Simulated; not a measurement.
**SiTe2 (model cell, started as fluorite): a soft mode frozen in**

Aim: this structure of SiTe2 (model cell, started as fluorite) is to be tested for unstable modes, and one is followed downhill.

Method: DFT PBEsol, scalar-relativistic, plane waves, PAW.

The structure was built from a prototype and need not be the compound's stable phase.

## 1. Set-up

The structure is cubic, space group Fm-3m (No. 225). The conventional cell has a = 6.835 Å, b = 6.835 Å, c = 6.835 Å, α = 90.00°, β = 90.00°, γ = 90.00°. Nearest to Si lie 8 Te at 2.96 Å. Nearest to Te lie 4 Si at 2.96 Å. Farther neighbours and most contacts between anions are not listed.

As a file:

```cif
data_structure
_symmetry_space_group_name_H-M 'P 1'
_symmetry_Int_Tables_number 1
_cell_length_a 4.8334
_cell_length_b 4.8334
_cell_length_c 4.8334
_cell_angle_alpha 60.000
_cell_angle_beta 60.000
_cell_angle_gamma 60.000
_cell_volume 79.84
loop_
_atom_site_label
_atom_site_type_symbol
_atom_site_fract_x
_atom_site_fract_y
_atom_site_fract_z
_atom_site_occupancy
Si1 Si 0.00000 0.00000 0.00000 1
Te2 Te 0.25000 0.25000 0.25000 1
Te3 Te 0.75000 0.75000 0.75000 1
```

## 2. Response at finite wavevector

The cell comes from relaxations at this level that are not shown. Stability and thermal properties need the whole zone. Linear response on a 4×4×4 q mesh gives force constants as far as a supercell of that size would.

input.yaml reads:

```yaml
crystal:
  lattice:
    - [0.0, 3.417725295, 3.417725295]
    - [3.417725295, 0.0, 3.417725295]
    - [3.417725295, 3.417725295, 0.0]
  atoms:
    - { symbol: Si, position: [0.0, 0.0, 0.0] }
    - { symbol: Te, position: [0.25, 0.25, 0.25] }
    - { symbol: Te, position: [0.75, 0.75, 0.75] }
kpoints:
  mp_grid: { grid: [12, 12, 12] }
hamiltonian:
  xc: pbesol
scf:
  occupations: { method: methfessel_paxton, width: 0.15 }
output:
  eigenvalues: true
phonons:
  method: dfpt
  qmesh: [4, 4, 4]
  temperatures: { t_max: 1000, t_step: 50 }
  qpath:
    path:
      - [[0.0, 0.0, 0.0], [0.5, 0.0, 0.5], [0.625, 0.25, 0.625]]
      - [[0.375, 0.375, 0.75], [0.0, 0.0, 0.0], [0.5, 0.5, 0.5], [0.5, 0.25, 0.75], [0.5, 0.0, 0.5]]
    npoints: 10
```

Launch:

```console
> dft run input.yaml --threads 4 --pin off --max-ram 7168MiB --backend cpu --events-out ev --progress --plain --runs-dir out
```

Numbers of over 12 decimals in the logs are rounded to 6 here.

What it wrote:

```text
Warning: phonons: the dynamical matrix that this run interpolates holds no multipole term above the dipole-dipole one, and a site of this crystal is no centre of inversion, so its interpolated transverse optical and acoustic branches and sound speeds can stay off near Gamma, and the density of states and the thermodynamics with them. What a run solves at a wave vector of phonons.qpoints, Gamma apart, where the deck admits one, is free of this, and under fd what a larger phonons.supercell samples
Engine: dft, aarch64-unknown-linux-gnu
Pseudopotentials: kind: paw
Pseudopotential: Si, paw, valence charge 4, recommended cutoff 420 eV (normal), Si.paw
Pseudopotential: Te, paw, valence charge 16, recommended cutoff 420 eV (normal), Te.paw
Functional definition: PBEsol
  exchange = pbesol_x
  correlation = pbesol_c
Crystal: 3 atoms, lattice volume = 79.844 Å³
Basis set: ecut = 420 eV, 1471 PW (Γ), exchange–correlation on 72×72×72 points (8 copies of the dense FFT grid, shifted against one another)
Bands: 22, of which v1, the nominal top of the filled ones, is band 18 counted from 1 (17 counted from 0)
Symmetry: 48 space group operations
k-points: 72 of 1728
Non-local potential: Si, projectors of the file, l = 0: 2, l = 1: 2, l = 2: 2
Non-local potential: Te, projectors of the file, l = 0: 2, l = 1: 2, l = 2: 2, l = 3: 2
PAW form: soft (Blöchl's): semilocal exchange-correlation on the pseudo side does not see the compensation charge
PAW frozen core: Si, regenerated for the run's functional, and the local potential with it (the file was generated under x = pbe(κ = 0.804, μ = 0.219515), c = pbe(β = 0.066725))
PAW frozen core: Te, regenerated for the run's functional, and the local potential with it (the file was generated under x = pbe(κ = 0.804, μ = 0.219515), c = pbe(β = 0.066725))
PAW one-centre angular grid: Si, 110 points (default); XC on 64 Gauss nodes
PAW one-centre angular grid: Te, 590 points (default); XC on 64 Gauss nodes
Initial density: superposition of atomic densities (neutral atoms: chi_scale 0, normalization atom), corrected by the library's trained network
Initial wavefunctions: pseudopotential atomic-orbital guess
Functional: x = pbesol(κ = 0.804, μ = 0.123457), c = pbesol(β = 0.046)
SCF iter   1: F=—  HF=-14423.349042 eV  |F-HF|=—  |Δ(HF+E_count)|=         —  Δρ=2.50e-3  dr2=1.00e-2  ethr=1.77e-3  ⟨swp⟩=6.2  Hψ=7471  notcnv=0
preconditioner: auto → LDOS  [metal: Δε(μ)=0.018 eV  Ē_g=7.821 eV  σ=0.150 eV  W_gap=0.10  n_scr=14 (ndim 8)  ℏωp=16.6 eV  f_vac=0.027  D(μ)=2.50/eV (n_scr^D=14)  β→1.0]
SCF iter   2: F=—  HF=-14423.345882 eV  |F-HF|=—  |Δ(HF+E_count)|=   3.16e-3  S|Δr|=    0.00e0  Δρ=4.29e-4  dr2=8.46e-5  ethr=2.78e-5  ⟨swp⟩=2.0  Hψ=2722  notcnv=0
SCF iter   3: F=—  HF=-14423.345945 eV  |F-HF|=—  |Δ(HF+E_count)|=   6.26e-5  S|Δr|=    0.00e0  Δρ=7.86e-5  dr2=8.16e-6  ethr=2.35e-7  ⟨swp⟩=2.9  Hψ=2950  notcnv=0
SCF iter   4: F=—  HF=-14423.345941 eV  |F-HF|=—  |Δ(HF+E_count)|=   3.74e-6  S|Δr|=    0.00e0  Δρ=3.22e-5  dr2=6.66e-7  ethr=2.27e-8  ⟨swp⟩=2.0  Hψ=2879  notcnv=0
SCF iter   5: F=—  HF=-14423.345941 eV  |F-HF|=—  |Δ(HF+E_count)|=   6.44e-7  S|Δr|=    0.00e0  Δρ=6.83e-6  dr2=8.16e-8  ethr=1.85e-9  ⟨swp⟩=2.0  Hψ=2879  notcnv=0
SCF iter   6: F=—  HF=-14423.345941 eV  |F-HF|=—  |Δ(HF+E_count)|=   1.44e-8  S|Δr|=    0.00e0  Δρ=1.78e-6  dr2=4.13e-9  ethr=2.27e-10  ⟨swp⟩=2.1  Hψ=1988  notcnv=0
SCF iter   7: F=—  HF=-14423.345941 eV  |F-HF|=—  |Δ(HF+E_count)|=   1.36e-9  S|Δr|=    0.00e0  Δρ=1.83e-7  dr2=2.82e-11  ethr=1.15e-11  ⟨swp⟩=2.0  Hψ=2889  notcnv=0
SCF iter   8: F=-14423.345941 eV  HF=-14423.345941 eV  |F-HF|=3.64e-12  |Δ(HF+E_count)|=  1.82e-12  S|Δr|=    0.00e0  Δρ=1.54e-8  dr2=1.87e-13  ethr=1.00e-12  ⟨swp⟩=6.9  Hψ=8171  notcnv=0
SCF 1 converged in 8 iterations: F = -14423.345941 eV  dr2 = 1.87e-13
  greatest PAW one-centre occupation: 0.998 electrons in one spin orbital (limit 2), on the Te atom at site 2 (counted from 0), in its partial waves of l = 2
Initial density: read from a saved state, or passed on in memory by an earlier SCF of this step, an earlier step, the calling program or the single point that the run made first
iter 1 solved again at ethr=1.73e-7 eV; its pass at ethr=3.10e-3 eV (dr2=6.22e-5 eV) is discarded
SCF iter   1: F=—  HF=-14423.345939 eV  |F-HF|=—  |Δ(HF+E_count)|=         —  Δρ=5.06e-7  dr2=2.51e-10  ethr=1.73e-7  ⟨swp⟩=3.1  Hψ=11710  notcnv=0
eigensolver tolerance schedule: the retry pair's looser diagonalisation over-reported the residual by 248335.97 of it (diagonalisation noise at an unbounded share of the residual, at the tolerance the schedule requests for it); recorded, not acted on — ethr = c·dr2/N_el stays at c = 1.0e-1
preconditioner: auto → LDOS  [metal: Δε(μ)=0.023 eV  Ē_g=7.810 eV  σ=0.150 eV  W_gap=0.13  n_scr=14 (ndim 8)  ℏωp=16.6 eV  f_vac=0.026  D(μ)=2.50/eV (n_scr^D=14)  β→1.0]
SCF iter   2: F=—  HF=-14423.345941 eV  |F-HF|=—  |Δ(HF+E_count)|=   1.98e-6  S|Δr|=    0.00e0  Δρ=5.03e-7  dr2=2.14e-10  ethr=1.00e-12  ⟨swp⟩=4.0  Hψ=4685  notcnv=0
SCF iter   3: F=—  HF=-14423.345941 eV  |F-HF|=—  |Δ(HF+E_count)|=  3.46e-11  S|Δr|=    0.00e0  Δρ=2.55e-7  dr2=6.29e-11  ethr=1.00e-12  ⟨swp⟩=1.0  Hψ=1584  notcnv=0
SCF iter   4: F=—  HF=-14423.345941 eV  |F-HF|=—  |Δ(HF+E_count)|=  1.64e-11  S|Δr|=    0.00e0  Δρ=1.70e-7  dr2=2.80e-11  ethr=1.00e-12  ⟨swp⟩=1.0  Hψ=1584  notcnv=0
SCF iter   5: F=-14423.345941 eV  HF=-14423.345941 eV  |F-HF|=1.27e-11  |Δ(HF+E_count)|=  3.64e-12  S|Δr|=    0.00e0  Δρ=8.70e-8  dr2=7.57e-12  ethr=1.00e-12  ⟨swp⟩=1.7  Hψ=4242  notcnv=0
SCF 2 converged in 5 iterations: F = -14423.345941 eV  dr2 = 7.57e-12
phonons: the bands overlap, so this run is a metal and interpolates without the dipole-dipole term. If the crystal is really an insulator or semiconductor, its LO-TO splitting is missing
NSCF: frozen V_eff on 72 k-points
NSCF: frozen V_eff on 163 k-points
DFPT response loops at q = (0, 0, 0) (fractional): preconditioner auto → Kerker (q_TF=auto, 2.389 Å⁻¹) (partly filled bands, converged f_vac=0.026); β = 1.00, the filter's whole step (`scf.mixing.beta` (0.50) is not read by the response loops under this deck's `scf.mixing.preconditioner`; to damp them name `kerker` or `kerker_dos`, under which they read `scf.mixing.beta`, and type it under 1.00, their step now; both keys bind the ground state too); Broyden in place of MSR1
NSCF: frozen V_eff on 1872 k-points
DFPT response loops at q = (0, 0, 0.25) (fractional): mixed as the last ones told, above
NSCF: frozen V_eff on 952 k-points
DFPT response loops at q = (0, 0, -0.5) (fractional): mixed as the last ones told, above
NSCF: frozen V_eff on 1020 k-points
DFPT response loops at q = (0, 0.25, 0.25) (fractional): mixed as the last ones told, above
NSCF: frozen V_eff on 3456 k-points
DFPT response loops at q = (0, 0.25, -0.5) (fractional): mixed as the last ones told, above
phonons.qmesh, q = [0.0000, 0.2500, -0.5000]: its response loops start from zero, take more passes and end by a threshold: the memory limit or budget leaves too little room for the subspace of the ground state's own states beside the solves, or none could be made (phonons.method)
NSCF: frozen V_eff on 1872 k-points
DFPT response loops at q = (0, 0.25, -0.25) (fractional): mixed as the last ones told, above
NSCF: frozen V_eff on 560 k-points
DFPT response loops at q = (0, -0.5, -0.5) (fractional): mixed as the last ones told, above
NSCF: frozen V_eff on 1020 k-points
DFPT response loops at q = (0.25, -0.5, -0.25) (fractional): mixed as the last ones told, above
SCF converged after 8 iterations
Stability not checked: this state was not tested for a lower state beside it, because cold or Methfessel-Paxton smearing, or corrected tetrahedra, fill the levels in a way that the test cannot read (fill_not_monotonic; see scf.lower_state_search)
Free energy (F): -14423.345941 eV
Harris-Foulkes:  -14423.345941 eV  (|F-HF|=3.64e-12)
Internal energy: -14423.343183 eV  (E = F + TS)
E sigma→0 (E₀):  -14423.345252 eV
Entropy (-TS):   -0.002759 eV (-0.920 meV/atom)
Fermi energy:    9.450240 eV
--- Per-component energies (eV) ---
  E_band       = -490.167580
  E_kinetic    = 400.125350
  E_local      = -2540.305456  (includes V_loc(G=0)·N_el)
  E_nonlocal   = -589.861561
  E_hartree    = 1628.129879
  E_xc         = -301.748745
  E_vxc        = -255.386494  (∫ρ·V_xc dr)
  E_paw        = -9666.687931  (= ΣΔE_a)
  E_vpaw       = -760.998823  (= ΣTr[D̂ρ^β])
  E_aug_tail   = -0.000377  (compensation charges beyond the density's cutoff)
  E_ewald      = -3353.775532
  E_core_change = 0.781191  (= ΣΔE_core)
  E_smearing   = -0.002759  (= −TS)
  E_closure    = -0.000000  (closes the sum)
  Σ components = -14423.345941   (vs F -14423.345941, Δ=0.00e0)
--- Band table (eV; the first three rows and the last of 72) ---
  k-point 0: bands = [... 14 lower, 5.9681, 5.9681, 7.4647, 7.4647, 7.4647, 10.9338, 10.9338, 10.9338]
  k-point 1: bands = [... 14 lower, 5.9299, 5.9299, 7.4713, 7.4713, 8.0424, 10.8809, 10.8809, 10.8946]
  k-point 2: bands = [... 14 lower, 5.8441, 6.0665, 7.4412, 7.4412, 9.0251, 10.8846, 10.8846, 10.9617]
  k-point 71: bands = [... 14 lower, 6.3902, 6.3902, 8.3483, 10.5448, 10.9395, 11.0295, 13.0142, 13.0142]
--- Phonons (Γ-DFPT): 2 representative perturbations + reference (Σ response iterations 7) ---
  ASR residual: 3.122e-5 → 0.000e0 eV/Å²; symmetrization residual: 2.398e-6 eV/Å²
  ASR residual per site (eV/Å²): 6.62e-6 3.12e-5 3.12e-5
  Γ frequencies (cm⁻¹): 0.00 0.00 0.00 83.42 83.42 83.42 111.10 111.10 111.10
--- Phonons (arbitrary-q DFPT): 8 irreducible q on the 4×4×4 mesh ---
  q = [0.0000, 0.0000, 0.0000] (star 1, of the zone-centre solve; hermiticity 2.50e-6, symmetrization 1.17e-11): -0.00 0.00 0.00 83.42 83.42 83.42 111.10 111.10 111.10
  q = [0.0000, 0.0000, 0.2500] (star 8, 2 solved perturbations on 936 of 1728 k-point pairs; hermiticity 1.19e-6, symmetrization 4.14e-12): -26.97 -26.97 35.71 59.21 81.88 81.88 108.87 108.87 110.28
  q = [0.0000, 0.0000, -0.5000] (star 4, 2 solved perturbations on 476 of 1728 k-point pairs; hermiticity 1.80e-5, symmetrization 5.20e-11): -58.13 -17.95 -17.95 32.97 66.49 66.49 100.17 100.17 115.26
  q = [0.0000, 0.2500, 0.2500] (star 6, 4 solved perturbations in 1608 linear systems a pass and spin channel, the states on 510 of 1728 k-point pairs; hermiticity 8.43e-6, symmetrization 2.67e-12): -6.53 -6.53 36.10 39.71 66.88 66.88 90.27 110.43 110.43
  q = [0.0000, 0.2500, -0.5000] (star 24, 4 solved perturbations in 5328 linear systems a pass and spin channel, the states on 1728 of 1728 k-point pairs; hermiticity 1.84e-5, symmetrization 5.15e-12): -71.25 -32.45 21.72 45.60 51.89 87.13 103.31 106.27 115.82
  q = [0.0000, 0.2500, -0.2500] (star 12, 4 solved perturbations in 2892 linear systems a pass and spin channel, the states on 936 of 1728 k-point pairs; hermiticity 9.95e-6, symmetrization 2.21e-12): -44.57 -27.58 -18.35 -13.80 61.76 77.07 104.69 107.92 112.68
  q = [0.0000, -0.5000, -0.5000] (star 3, 4 solved perturbations in 886 linear systems a pass and spin channel, the states on 280 of 1728 k-point pairs; hermiticity 2.46e-6, symmetrization 1.18e-12): -85.35 -35.09 -35.09 39.12 39.12 95.17 95.25 95.25 99.28
  q = [0.2500, -0.5000, -0.2500] (star 6, 4 solved perturbations in 1544 linear systems a pass and spin channel, the states on 510 of 1728 k-point pairs; hermiticity 1.02e-5, symmetrization 1.65e-11): -73.19 -44.28 -44.28 29.75 35.16 87.69 98.97 98.97 100.82
  sum rule: each row above includes the acoustic sum rule's correction from the zone centre's row sums; it moved no ω² by more than (0.26 cm⁻¹)²
  mesh force constants: q→R imaginary residual 1.53e-17; ASR residual 3.122e-5 → 0.000e0 eV/Å²; symmetrization residual 6.661e-16 eV/Å²
  interpolated dispersion: 62 rows × 9 modes
  density of states and harmonic sums: on the 16×16×16 q-mesh, interpolated from the force constants of a 4×4×4 supercell (no non-analytic term)
  largest difference from the sums on the solved wave vectors: F 6.91e-2 eV, S 8.22e-5 and C_V 1.31e-5 eV/K
  zero-point energy: 0.031720 eV/cell   skipped modes (ω ≤ 0): 346, of them read as no rigid motion or as one in doubt: 343 (2.441e0 modes/cell left out, lowest -85.35 cm⁻¹)   left out of the sums: 2.71e-1 of the cell's modes: C_V's classical limit lies that fraction below 3 k_B per atom; for a crystal, a wire or a layer, F and S can be off by more, and a phonons.interpolated_qmesh denser along its periods is the remedy for the sampling
```

Run time: 19 min. Hardware: 4 threads of Arm Neoverse V2, shared host; peak memory 4.6 GiB; 76 min of CPU time.

Numbers from this step:

| Item | Value |
| --- | --- |
| volume per atom | 26.61 Å³ |
| gap on the k-mesh | 0 eV |
| sum-rule residual before enforcement | 3.12e-5 eV/Å² |
| lowest frequency on the path | -85.35 cm⁻¹ |
| point group | m-3m |
| highest frequency on the path or at a solved wavevector | 115.8 cm⁻¹ |
| highest optical mode at the zone centre (no LO-TO term) | 111.1 cm⁻¹ |
| lowest optical zone-centre mode | 83.42 cm⁻¹ |
| lowest mode on the q mesh (acoustic modes at Γ apart) | -85.35 cm⁻¹ |

Frequencies (cm⁻¹) solved at each irreducible wavevector; negative means imaginary. Frequencies by wavevector, by row:

| q in reciprocal lattice units | star | mode 1 | mode 2 | mode 3 | mode 4 | mode 5 | mode 6 | mode 7 | mode 8 | mode 9 |
| --- | --- | --- | --- | --- | --- | --- | --- | --- | --- | --- |
| 0 0 0 | 1 | 0 | 0 | 0 | 83.4 | 83.4 | 83.4 | 111.1 | 111.1 | 111.1 |
| 0 0 0.25 | 8 | -27 | -27 | 35.7 | 59.2 | 81.9 | 81.9 | 108.9 | 108.9 | 110.3 |
| 0 0 -0.5 | 4 | -58.1 | -17.9 | -17.9 | 33 | 66.5 | 66.5 | 100.2 | 100.2 | 115.3 |
| 0 0.25 0.25 | 6 | -6.5 | -6.5 | 36.1 | 39.7 | 66.9 | 66.9 | 90.3 | 110.4 | 110.4 |
| 0 0.25 -0.5 | 24 | -71.2 | -32.5 | 21.7 | 45.6 | 51.9 | 87.1 | 103.3 | 106.3 | 115.8 |
| 0 0.25 -0.25 | 12 | -44.6 | -27.6 | -18.4 | -13.8 | 61.8 | 77.1 | 104.7 | 107.9 | 112.7 |
| 0 -0.5 -0.5 | 3 | -85.3 | -35.1 | -35.1 | 39.1 | 39.1 | 95.2 | 95.2 | 95.2 | 99.3 |
| 0.25 -0.5 -0.25 | 6 | -73.2 | -44.3 | -44.3 | 29.8 | 35.2 | 87.7 | 99 | 99 | 100.8 |

Interpolated from a 4×4×4 q mesh. Phonon branches along the path, in cm⁻¹:

| point | branch 1 | branch 2 | branch 3 | branch 4 | branch 5 | branch 6 | branch 7 | branch 8 | branch 9 |
| --- | --- | --- | --- | --- | --- | --- | --- | --- | --- |
| Γ | 0 | 0 | 0 | 83 | 83 | 83 | 111 | 111 | 111 |
| halfway | -6 | -6 | 36 | 40 | 67 | 67 | 90 | 110 | 110 |
| X | -85 | -35 | -35 | 39 | 39 | 95 | 95 | 95 | 99 |
| halfway | -84 | -30 | -23 | 12 | 37 | 95 | 95 | 98 | 108 |
| U | -78 | -31 | -14 | 25 | 35 | 96 | 97 | 98 | 115 |
| jump to K | -78 | -31 | -14 | 25 | 35 | 96 | 97 | 98 | 115 |
| halfway | -33 | -19 | -13 | 49 | 68 | 77 | 105 | 110 | 113 |
| Γ | 0 | 0 | 0 | 83 | 83 | 83 | 111 | 111 | 111 |
| halfway | -27 | -27 | 36 | 59 | 82 | 82 | 109 | 109 | 110 |
| L | -58 | -18 | -18 | 33 | 66 | 66 | 100 | 100 | 115 |
| halfway | -69 | -38 | 10 | 48 | 53 | 85 | 101 | 110 | 111 |
| W | -73 | -44 | -44 | 30 | 35 | 88 | 99 | 99 | 101 |
| halfway | -81 | -39 | -28 | -11 | 45 | 93 | 94 | 100 | 108 |
| X | -85 | -35 | -35 | 39 | 39 | 95 | 95 | 95 | 99 |

The phonon branches as a text plot (rows in cm⁻¹):

```
    111 |********      **********************************   ***
    103 |  *     ******    *********          *******************
     94 |   *  ***  ********                           **  ******
     86 |*** **   **        *    ************         *  ****
     78 |  **    *           ** * ***    *   **      *
     69 |    ***               *****      *    **** *
     61 |    ** *            **  *         **      ***
     53 |                       *            **    * **
     44 |        ***        *              *   *  *    **   ****
     36 |      *    ********      **      * *   **      ****    *
     27 |                 **   * *  *    *               ***   *
     19 |    **  *       *  *     ** *                      *
     11 | ***   *      *         *  **  *           ***      *
      2 |** *     **                  **     *
     -6 |    ***        *  *            *
    -14 |                ** *** *    *   *       ***   *
    -23 |              **    ****   *     **  *** *           *
    -31 |           **** ****  *****        ***    *    *   *****
    -39 |       *                                   ****** *
    -48 |                    **                *          ****
    -56 |                                       ***
    -64 |        *          *                      ****
    -73 |         **       *                           *****
    -81 |           *******                                 *****
         Γ           X  U|K            Γ         L        W     X
```

Symmetry leaves 8 wavevectors to solve. The lowest mode among them, the acoustic zeros apart, lies at q = (0, -0.5, -0.5) and is imaginary, 85.3i cm⁻¹, so the energy falls along it.

## 3. The mode frozen in, largest atomic shift 0 Å

The mode followed lies at q = (0, -0.5, -0.5) with frequency 85.4i cm⁻¹, the softest among the wavevectors solved. At small amplitude the distorted cell has space group no. 137 by a symmetry search on the positions. The undistorted cell that holds it gives the zero of energy on the same k mesh.

System of this step: SiTe2 (model cell, started as fluorite). It takes space group Fm-3m (No. 225, cubic). The conventional cell has a = 6.835 Å, b = 6.835 Å, c = 6.835 Å, α = 90.00°, β = 90.00°, γ = 90.00°. Nearest to Si lie 8 Te at 2.96 Å. Nearest to Te lie 4 Si at 2.96 Å. Farther neighbours and most contacts between anions are not listed.

input.yaml reads:

```yaml
crystal:
  lattice:
    - [0.0, -3.417725295, -3.417725295]
    - [0.0, 3.417725295, -3.417725295]
    - [6.83545059, 0.0, 0.0]
  atoms:
    - { symbol: Si, position: [0.5, 0.5, 0.5] }
    - { symbol: Si, position: [0.0, 0.0, 0.0] }
    - { symbol: Te, position: [0.0, 0.5, 0.75] }
    - { symbol: Te, position: [0.5, 0.0, 0.25] }
    - { symbol: Te, position: [1.0, 0.5, 0.25] }
    - { symbol: Te, position: [0.5, 0.0, 0.75] }
kpoints:
  mp_grid: { grid: [6, 6, 6] }
hamiltonian:
  xc: pbesol
scf:
  occupations: { method: methfessel_paxton, width: 0.15 }
output:
  forces: true
  stress: true
  eigenvalues: true
```

What it wrote:

```text
[...]
Crystal: 6 atoms, lattice volume = 159.688 Å³
Basis set: ecut = 420 eV, 3059 PW (Γ), exchange–correlation on 72×72×96 points (8 copies of the dense FFT grid, shifted against one another)
Bands: 44, of which v1, the nominal top of the filled ones, is band 36 counted from 1 (35 counted from 0)
Symmetry: 32 space group operations
[...]
k-points: 40 of 216
[...]
k-point 0: bands = [... 32 lower, 7.4636, 7.4641, 7.4641, 10.2299, 10.2299, 10.9345, 10.9345, 10.9345, ... 4 higher]
  k-point 1: bands = [... 32 lower, 7.6982, 7.7628, 7.7628, 10.0212, 10.0212, 10.4672, 10.8877, 11.1189, ... 4 higher]
  k-point 2: bands = [... 32 lower, 7.9419, 8.3351, 8.3351, 9.5323, 9.5323, 9.6132, 9.9777, 10.7072, ... 4 higher]
  k-point 39: bands = [... 32 lower, 8.3472, 8.3472, 10.5463, 10.5463, 10.9380, 10.9380, 11.0311, 11.0311, ... 4 higher]
[key lines of the parts left out:]
SCF converged after 6 iterations
Free energy (F): -28846.687398 eV
Fermi energy:    9.472586 eV
P = ⅓ Tr σ = 0.0027 GPa (0.027 kbar)
```

It took 3.7 s on 4 threads; peak memory 0.59 GiB; 14 s of CPU time.

Numbers from this step:

- pressure: 0.002714 GPa
- energy from the undistorted cell: 0 meV/atom

The run ends at a pressure of 0.00 GPa.

(Continued in part 2 of 3.)

[Logs are printed without paths, hosts, clocks, repeated set-up lines and the standing remarks that a program may print on its own settings, such as how far it seeks lower states.]

[Hosts, paths, dates, database ids (printed as entryN), source tags and the programs' standing remarks are cut or masked in the printed files.]
